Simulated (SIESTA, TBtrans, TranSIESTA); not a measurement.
# Transport through 3 cation layers of cubic HfO2(001), half an oxygen layer at either face, between Ni(100) leads, part 2 of 4

How much does the conductance of 3 cation layers of cubic HfO2(001), half an oxygen layer at either face, between Ni(100) leads change when one lead's moments are turned? The current runs along the third cell vector; the first and last atoms are layers of the leads.

SIESTA 5.4.2, TranSIESTA 5.4.2 and TBtrans 5.4.2; LDA, numerical atomic orbitals (SZP), PseudoDojo norm-conserving files converted to PSML; Green functions with half-infinite leads (the session's first sound run).

So far. Step 2 (The electrode): SIESTA lists orbital radii in bohr. The longest on the lead's atoms, 6.13 bohr, is 3.24 Å, so two such orbitals overlap up to 6.49 Å; the nearest atoms of layers two apart are 8.97 Å apart. The projectors of the pseudopotentials let the Hamiltonian reach a little farther than the overlap.

**3. Self-consistent junction, 0 V, case parallel**

This step: LDA, numerical atomic orbitals (SZP), PseudoDojo norm-conserving files converted to PSML; open system by non-equilibrium Green functions (TranSIESTA 5.4.2).

Now the junction itself. A periodic cycle gives a start, then the density is found from Green functions with open boundaries, summed on a complex contour that starts below the deepest valence shell.

DEV.fdf reads:

```
SystemLabel DEV
NumberOfAtoms 35
NumberOfSpecies 3
%block ChemicalSpeciesLabel
  1 28 Ni
  2 8 O
  3 72 Hf
%endblock ChemicalSpeciesLabel
LatticeConstant 1.0 Ang
%block LatticeVectors
  3.520000 0.000000 0.000000
  0.000000 3.520000 0.000000
  0.000000 0.000000 32.707771
%endblock LatticeVectors
AtomicCoordinatesFormat Ang
%block AtomicCoordinatesAndAtomicSpecies
  0.000000 0.000000 0.880000 1
  1.760000 1.760000 0.880000 1
  1.760000 0.000000 2.640000 1
  0.000000 1.760000 2.640000 1
  0.000000 0.000000 4.400000 1
  1.760000 1.760000 4.400000 1
  1.760000 0.000000 6.160000 1
  0.000000 1.760000 6.160000 1
  0.000000 0.000000 7.920000 1
  1.760000 1.760000 7.920000 1
  1.760000 0.000000 9.680000 1
  0.000000 1.760000 9.680000 1
  1.760000 0.000000 11.630000 2
  0.000000 0.000000 12.911295 3
  1.760000 0.000000 14.192590 2
  0.000000 1.760000 14.192590 2
  1.760000 1.760000 15.473886 3
  1.760000 0.000000 16.755181 2
  0.000000 1.760000 16.755181 2
  0.000000 0.000000 18.036476 3
  0.000000 1.760000 19.317771 2
  1.760000 0.000000 21.267771 1
  0.000000 1.760000 21.267771 1
  0.000000 0.000000 23.027771 1
  1.760000 1.760000 23.027771 1
  1.760000 0.000000 24.787771 1
  0.000000 1.760000 24.787771 1
  0.000000 0.000000 26.547771 1
  1.760000 1.760000 26.547771 1
  1.760000 0.000000 28.307771 1
  0.000000 1.760000 28.307771 1
  0.000000 0.000000 30.067771 1
  1.760000 1.760000 30.067771 1
  1.760000 0.000000 31.827771 1
  0.000000 1.760000 31.827771 1
%endblock AtomicCoordinatesAndAtomicSpecies
%block DM.InitSpin
  1 0.70
  2 0.70
  3 0.70
  4 0.70
  5 0.70
  6 0.70
  7 0.70
  8 0.70
  9 0.70
  10 0.70
  11 0.70
  12 0.70
  22 0.70
  23 0.70
  24 0.70
  25 0.70
  26 0.70
  27 0.70
  28 0.70
  29 0.70
  30 0.70
  31 0.70
  32 0.70
  33 0.70
  34 0.70
  35 0.70
%endblock DM.InitSpin
XC.Functional LDA
XC.Authors PW92
PAO.BasisSize SZP
PAO.EnergyShift 0.01 Ry
PAO.SplitNorm 0.15
Mesh.Cutoff 300 Ry
ElectronicTemperature 300 K
Spin polarized
MaxSCFIterations 200
SCF.MustConverge true
SCF.DM.Tolerance 0.002
SCF.H.Tolerance 0.03 eV
TS.SCF.DM.Tolerance 0.0001
TS.SCF.H.Tolerance 2.205e-04 Ry
SCF.Mixer.Method Pulay
SCF.Mixer.Weight 0.05
SCF.Mixer.History 10
WriteMullikenPop 1
%block kgrid.MonkhorstPack
  8 0 0 0.0
  0 8 0 0.0
  0 0 2 0.0
%endblock kgrid.MonkhorstPack
%block TS.Elecs
  Left
  Right
%endblock TS.Elecs
%block TS.Elec.Left
  HS ELEC.TSHS
  DM-init bulk
  chemical-potential Left
  semi-inf-direction -A3
  electrode-position 1
  bulk true
  Eta 0.0001 eV
  Out-of-core false
  tbt.Out-of-core false
%endblock TS.Elec.Left
%block TS.Elec.Right
  HS ELEC.TSHS
  DM-init bulk
  chemical-potential Right
  semi-inf-direction +A3
  electrode-position end -1
  bulk true
  Eta 0.0001 eV
  Out-of-core false
  tbt.Out-of-core false
%endblock TS.Elec.Right
%block TS.ChemPots
  Left
  Right
%endblock TS.ChemPots
%block TS.ChemPot.Left
  mu V/2
  contour.eq
    begin
      C-Left
      T-Left
    end
%endblock TS.ChemPot.Left
%block TS.Contour.C-Left
  part circle
  from -130.0 eV + V/2 to -10 kT + V/2
  points 40
  method g-legendre
%endblock TS.Contour.C-Left
%block TS.Contour.T-Left
  part tail
  from prev to inf
  points 10
  method g-fermi
%endblock TS.Contour.T-Left
%block TS.ChemPot.Right
  mu -V/2
  contour.eq
    begin
      C-Right
      T-Right
    end
%endblock TS.ChemPot.Right
%block TS.Contour.C-Right
  part circle
  from -130.0 eV - V/2 to -10 kT - V/2
  points 40
  method g-legendre
%endblock TS.Contour.C-Right
%block TS.Contour.T-Right
  part tail
  from prev to inf
  points 10
  method g-fermi
%endblock TS.Contour.T-Right
TS.Elecs.Neglect.Principal true
TS.Contours.Eq.Pole 2.5 eV
%block TS.Contours.nEq
  neq
%endblock TS.Contours.nEq
%block TS.Contour.nEq.neq
  part line
  from -|V|/2 - 5 kT to |V|/2 + 5 kT
  delta 0.02 eV
  method mid-rule
%endblock TS.Contour.nEq.neq
Diag.ParallelOverK true
SaveElectrostaticPotential true
DM.UseSaveDM true
SolutionMethod transiesta
TS.Voltage 0 eV
TS.SCF.dQ.Converge false
TS.Contours.nEq.Eta 0.005 eV
```

Launch:

```
$ OMP_NUM_THREADS=1 mpirun -n 4 siesta DEV.fdf > parallel.scf0.out
```

Log:

```text
[the stored log is cut in its middle, and the cycles with open boundaries fall in the cut; a charge line ahead of the cut is that of the start]
[set-up: chosen lines alone; mixer, timer, moment and ruler lines and repeats of a warning are left out throughout]
                           *  WELCOME TO SIESTA  *
reinit: Reading from file DEV.fdf
reinit: System Label: DEV
Semicore shell(s) with  8 electrons included in the valence for Ni
Semicore shell(s) with  8 electrons included in the valence for Hf
# WARNING: This information might be incomplete!
siesta: System type = bulk
initatomlists: Number of atoms, orbitals, and projectors:     35   431   642
redata: Spin configuration                          = collinear
redata: Mesh Cutoff                                 =   300.0000 Ry
redata: Max. number of SCF Iter                     =      200
Total number of electrons:   540.000000
siesta: k-grid: Number of k-points = 77
Electrode: Left has very few k-points in the semi-infinite direction, at least 20 is recommended.
ts: Voltage                                         =    0.0000 Volts
ts: Electronic temperature                          =  300.000000 K
ts: Solution method                                 =    BTD
ts:           >> Electrodes <<
ts: >> Left
ts:   Semi-infinite direction for electrode         = negative wrt. E3
ts:   Chemical shift                                =    0.000000 eV
ts:   Electronic temperature                        =  300.000000 K
ts:   Bulk H, S in electrode region                 =    T
ts: >> Right
ts:   Semi-infinite direction for electrode         = positive wrt. E3
ts:   Chemical shift                                =    0.000000 eV
ts:   Electronic temperature                        =  300.000000 K
ts:   Bulk H, S in electrode region                 =    T
ts:            >> Residual contour <<
ts:    Number of poles                              =   16
ts:          >> Equilibrium contour <<
 Left principal cell is perfect!
 Right principal cell is perfect!
Attempting to read DM, EDM from TSDE file... Failed...
Attempting to read DM from file... Failed...
transiesta: Initialization run using siesta
InitMesh: MESH = 40 x 40 x 360 = 576000
InitMesh: Mesh cutoff (required, used) =   300.000   334.815 Ry
[...]
iscf     Eharris(eV)        E_KS(eV)     FreeEng(eV)     dDmax    Ef(eV) dHmax(eV)
   scf:    1  -125463.745118  -125726.771621  -125726.864506  0.941906 -1.357368127.332137
   scf:    2   -86386.901735  -113344.782266  -113344.832814  0.650376  1.202632**********
   scf:    3  -125350.786457  -125800.663512  -125800.761991  0.660295 -1.759050 49.819531
   scf:    4  -125606.685871  -125788.885447  -125788.980134  0.177123 -1.589185 43.888738
   scf:    5  -125670.873163  -125784.913813  -125785.017811  0.113105 -1.700475105.357095
   scf:    6  -125774.893809  -125785.926075  -125786.030433  0.023197 -1.720559102.019030
   scf:    7  -125863.481478  -125845.752165  -125845.859469  0.057911 -1.910490 55.117210
   scf:    8  -125576.904289  -125787.675816  -125787.787079  0.119181 -3.130254115.290025
   scf:    9  -125707.065530  -125758.115528  -125758.226807  0.098808 -3.383724135.391196
   scf:   10  -125861.353578  -125817.015345  -125817.123575  0.052046 -3.452458 91.616333
   scf:   11  -125877.784792  -125880.012786  -125880.122283  0.056942 -3.408609  7.075284
   scf:   12  -125880.649750  -125880.784210  -125880.893759  0.024226 -3.532667  6.112823
   scf:   13  -125880.835527  -125881.041503  -125881.150622  0.016189 -3.568692  6.969110
   scf:   14  -125881.271241  -125881.336658  -125881.445676  0.007304 -3.677600  2.136293
   scf:   15  -125881.383354  -125881.385272  -125881.494351  0.004359 -3.679375  0.779345
   scf:   16  -125881.426808  -125881.414322  -125881.523391  0.003211 -3.676295  0.619216
   scf:   17  -125881.421354  -125881.430075  -125881.538980  0.003989 -3.677534  1.373182
   scf:   18  -125881.436144  -125881.443235  -125881.552227  0.001432 -3.698268  0.793767
   scf:   19  -125881.468100  -125881.459878  -125881.568843  0.001753 -3.689040  0.443825
   scf:   20  -125881.463720  -125881.466205  -125881.575027  0.003376 -3.690897  1.291941
   scf:   21  -125881.476490  -125881.471689  -125881.580513  0.000467 -3.687718  1.019029
   scf:   22  -125881.481588  -125881.477768  -125881.586546  0.000905 -3.672937  0.681251
   scf:   23  -125881.479716  -125881.479480  -125881.588252  0.000931 -3.670857  0.541304
   scf:   24  -125881.483976  -125881.482069  -125881.590814  0.000422 -3.667818  0.391536
   scf:   25  -125881.482500  -125881.483546  -125881.592277  0.001502 -3.659184  0.360859
   scf:   26  -125881.488130  -125881.486489  -125881.595166  0.001071 -3.658321  0.298198
   scf:   27  -125881.488888  -125881.488096  -125881.596713  0.000906 -3.662278  0.094563
   scf:   28  -125881.486154  -125881.487610  -125881.596227  0.000474 -3.665364  0.217565
   scf:   29  -125881.488206  -125881.488276  -125881.596889  0.000382 -3.663287  0.054151
   scf:   30  -125881.488131  -125881.488289  -125881.596889  0.000392 -3.663213  0.125218
   scf:   31  -125881.488324  -125881.488362  -125881.596960  0.000126 -3.661477  0.032279
   scf:   32  -125881.488456  -125881.488416  -125881.597014  0.000117 -3.661681  0.028843
SCF Convergence by DM+H criterion
max |DM_out - DM_in|         :     0.0001173858
max |H_out - H_in|      (eV) :     0.0288425950
SCF cycle converged after 32 iterations
[...]
*  WELCOME TO TRANSIESTA  *
[...]
transiesta: Initializing bulk DM in electrodes.
[...]
transiesta: Charge distribution, target =    540.00000
Total charge                  [Q]  :    278.52029    261.34881    539.86910
Device                        [D]  :    129.08154    122.42326
Left                          [E1] :    74.36654     69.11649
[...]
[... cut ...]
[...]
transiesta: Charge distribution, target =    540.00000
Total charge                  [Q]  :    278.56986    261.42969    539.99955
Device                        [D]  :    129.07136    122.44269
Left                          [E1] :    74.36654     69.11649
Left                 / device [C1] :     0.25002      0.24849
Right                         [E2] :    74.36654     69.11649
Right                / device [C2] :     0.25589      0.24807
Other                         [O]  :      0.25951      0.25746
Excess charge                [dQ]  : -4.51363E-04
[...]
siesta: Final energy (eV):
siesta:  Band Struct. =  -19129.491574
siesta:       Kinetic =   59372.866199
siesta:       Hartree =  186722.430007
siesta:         Edftu =       0.000000
siesta:       Eso     =       0.000000
siesta:    Ext. field =       0.000000
siesta:         Exch. =  -15574.169760
siesta:         Corr. =   -1274.871280
siesta:     Bulk bias =       0.000000
siesta:   Exch.-corr. =  -16849.041040
siesta:  Ion-electron = -434780.203140
siesta:       Ion-ion =   79651.803974
siesta:       Ekinion =       0.000000
siesta: D3 dispersion =       0.000000
siesta:         Total = -125882.144000
ts:         E-dN  =       0.000000
ts:     Band Stru =   -8359.880420
ts:       Kinetic =   24703.728934
ts:      Ion-elec = -422939.919326
ts:         Total = -148710.997451
siesta:         Fermi =      -3.661681
[...]
WARNING: BASIS_ENTHALPY and BASIS_HARRIS_ENTHALPY files are deprecated. They will be removed in future releases.
[...]
Job completed
Job completed
```

It took 19 min on 4 MPI ranks of Arm Neoverse V2, shared host; peak memory 1.2 GiB.

Numbers from this step:

```
orbitals                         : 431
excess charge of the open region : -4.51e-4 e
```

Mulliken moment by element, in μB:

| element | atoms | mean | spread (r.m.s.) | least | largest |
| --- | --- | --- | --- | --- | --- |
| Ni | 26 | 0.666 | 0.030 | 0.634 | 0.762 |
| O | 6 | 0.004 | 0.009 | -0.004 | 0.017 |
| Hf | 3 | -0.065 | 0.042 | -0.095 | -0.005 |

The atoms farthest from the mean of their element:

```
atom        x, y, z (Å)  Mulliken moment (μB)
Ni22  1.76, 0.00, 21.27                 0.762
Ni12   0.00, 1.76, 9.68                 0.762
Hf17  1.76, 1.76, 15.47                -0.005
Ni23  0.00, 1.76, 21.27                 0.634
Ni11   1.76, 0.00, 9.68                 0.634
Hf20  0.00, 0.00, 18.04                -0.095
Hf14  0.00, 0.00, 12.91                -0.095
Ni10   1.76, 1.76, 7.92                 0.685
```

The open region is not held to a fixed charge; it ends 4.5e-4 electron under neutrality, which is small. The largest force on an atom between the electrode layers and over 3 Å from them is 1.6 eV/Å, so this geometry lies well off its minimum at this level.

(Part 2 of 4 ends here.)

[Logs are printed without paths, hosts, clocks, repeated set-up lines and the standing remarks that a program may print on its own settings, such as how far it seeks lower states.]

[Hosts, paths, dates, database ids (printed as entryN), source tags and the programs' standing remarks are cut or masked in the printed files.]

[The hand estimate by Mott's formula is printed only where it lies within 25 % of the full integral.]
